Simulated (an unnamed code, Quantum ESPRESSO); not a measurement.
# In2Se2, 1 layer, rectangular cell: the gap along the path at a withheld member of a series

**Set-up.** Quantum ESPRESSO 7.5, PBE, GBRV ultrasoft. Cell and atoms are first relaxed; each strained cell is then held, the other axis too, and the atoms relax in it. A periodic run with 15 Å of vacuum in the starting cell gives the vacuum levels, and bands follow along a path. The series steps strain along the second axis.

| strain along the second axis | gap along the path (eV) |
| --- | --- |
| -4 % | 1.707 |
| -3 % | 1.633 |
| -2 % | 1.558 |
| -1 % | 1.479 |
| 0 % | 1.397 |
| 1 % | 1.311 |
| 2 % | 1.226 |
| 4 % | 1.054 |

One more run was made and is withheld. What is the gap along the path at 3 %?

**Fit.** The rows at 2 % and 4 % give a slope of (1.054 − (1.226))/(4 − (2)) = −0.086, so a straight line gives 1.140 eV. A parabola through these and the row at 1 % gives 1.140 eV.

**The withheld run.** 1.138 eV. The line misses by +0.002 and the parabola by +0.002 eV. Both misses are under 5 % of the step from the nearer row.

**Limits.** Semilocal gaps are too small; the 1×1 cell can't ripple over many cells under compression as a free sheet would. No spin-orbit coupling.

Wall times in the study that this comes from, which may hold more runs than are used here (PBE, InSe, 8 atoms), all on 4 MPI ranks of Arm Neoverse V2, shared host:

| program | run | k-mesh | cutoff | runs | wall time |
| --- | --- | --- | --- | --- | --- |
| Quantum ESPRESSO's pw.x | relaxation of atoms | 8×4×1 | 50 Ry | 9 | 2 to 19 min each |
| Quantum ESPRESSO's pw.x | SCF | 8×4×1 | 40 Ry | 9 | 71 to 87 s each |
| Quantum ESPRESSO's pp.x | post-processing | – | – | 9 | 1.2 to 1.3 s each |
| Quantum ESPRESSO's pw.x | bands at fixed density | – | 40 Ry | 9 | 3.5 to 3.8 min each |

Each time is that of one step. Some steps read the files of earlier runs, which need not all be listed here.
